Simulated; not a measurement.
## CaGeS3 (model cell, started as cubic perovskite with Ge in the octahedra), mode at q = (0.25, -0.5, -0.5) of 167.1i cm⁻¹, pattern of space group no. 74: energy from the parent against largest atomic shift, fitted and tested on a withheld row

System: CaGeS3 (model cell, started as cubic perovskite with Ge in the octahedra), mode at q = (0.25, -0.5, -0.5) of 167.1i cm⁻¹, pattern of space group no. 74, 4 Ca, 4 Ge and 12 S in the cell. Cell as run: a = 6.648, b = 6.648, c = 10.511 Å, angles 71.6, 71.6, 90.0°, 20 atoms. From the study “What CaGeS3 (model cell, started as cubic perovskite with Ge in the octahedra) distorts into”.

Method: DFT PBEsol, scalar-relativistic, plane waves, PAW; PAW set soft_1. Settings shared by all rows: cutoff 420 eV, Methfessel-Paxton occupations, smearing width 0.2 eV. Each path keeps the symmetry of its pattern, so a lower phase may lie along a pattern not tried. The starting cell was built on a prototype and not taken from a measurement, so the phase need not exist.

Results; the value marked ? is withheld:

| largest atomic shift (Å) | energy from the parent (meV/atom) |
| --- | --- |
| 0 | 0.00 |
| 0.04 | -0.77 |
| 0.08 | ? |
| 0.14 | -9.00 |
| 0.22 | -20.75 |
| 0.32 | -38.72 |
| 0.45 | -60.03 |
| 0.6 | -66.75 |

Q: What energy from the parent should the row at largest atomic shift = 0.08 Å hold? Fit a suitable law to the other rows.

**Law.** Measured from the parent, where it is zero, the energy is expanded in even powers of the amplitude, as for a mode whose two signs are alike. In symbols, E = c2 u² + c4 u⁴ + c6 u⁶, with energy from the parent in meV/atom.

**Fit.** Least squares on 6 rows gives c2 = -473.469, c4 = 971.099 and c6 = -474.943.

| largest atomic shift (Å) | computed | fit | computed − fit |
| --- | --- | --- | --- |
| 0.04 | -0.77 | -0.755 | -0.015 |
| 0.14 | -9.00 | -8.911 | -0.089 |
| 0.22 | -20.75 | -20.695 | -0.055 |
| 0.32 | -38.72 | -38.810 | 0.090 |
| 0.45 | -60.03 | -60.000 | -0.030 |
| 0.6 | -66.75 | -66.753 | 0.003 |

The quadratic term is negative, so the parent is unstable along this mode; the fit's minimum lies at u = 0.564 Å, 67.6 meV/atom down.

**Prediction.** At largest atomic shift = 0.08 Å the law predicts -2.991 meV/atom. The computed value is -3.03 meV/atom, 0.039 below the prediction. The row lies between fitted rows, so this is an interpolation. The miss is smaller than the rms residual of the fit, 0.058.

Wall times in the study that this comes from, which may hold more runs than are used here (PBEsol, CaGeS3, cutoff 420 eV), all on 4 threads of Arm Neoverse V1, shared host:

| run | atoms | k-mesh | q-mesh | runs | wall time |
| --- | --- | --- | --- | --- | --- |
| SCF | 5 | 4×4×4 | – | 1 | 1.2 s |
| cell relaxation | 5 | 8×8×8 | – | 2 | 6.3 to 8.4 s each |
| SCF | 5 | 8×8×8 | – | 1 | 3.1 s |
| DFPT phonons | 5 | 8×8×8 | – | 1 | 47 s |
| DFPT phonons | 5 | 8×8×8 | 4×4×4 | 1 | 18 min |
| SCF | 20 | 6×6×6 | – | 24 | 37 to 92 s each |
| cell relaxation | 20 | 6×6×6 | – | 2 | 9.3 to 13 min each |

[Hosts, paths, dates, database ids (printed as entryN), source tags and the programs' standing remarks are cut or masked in the printed files.]
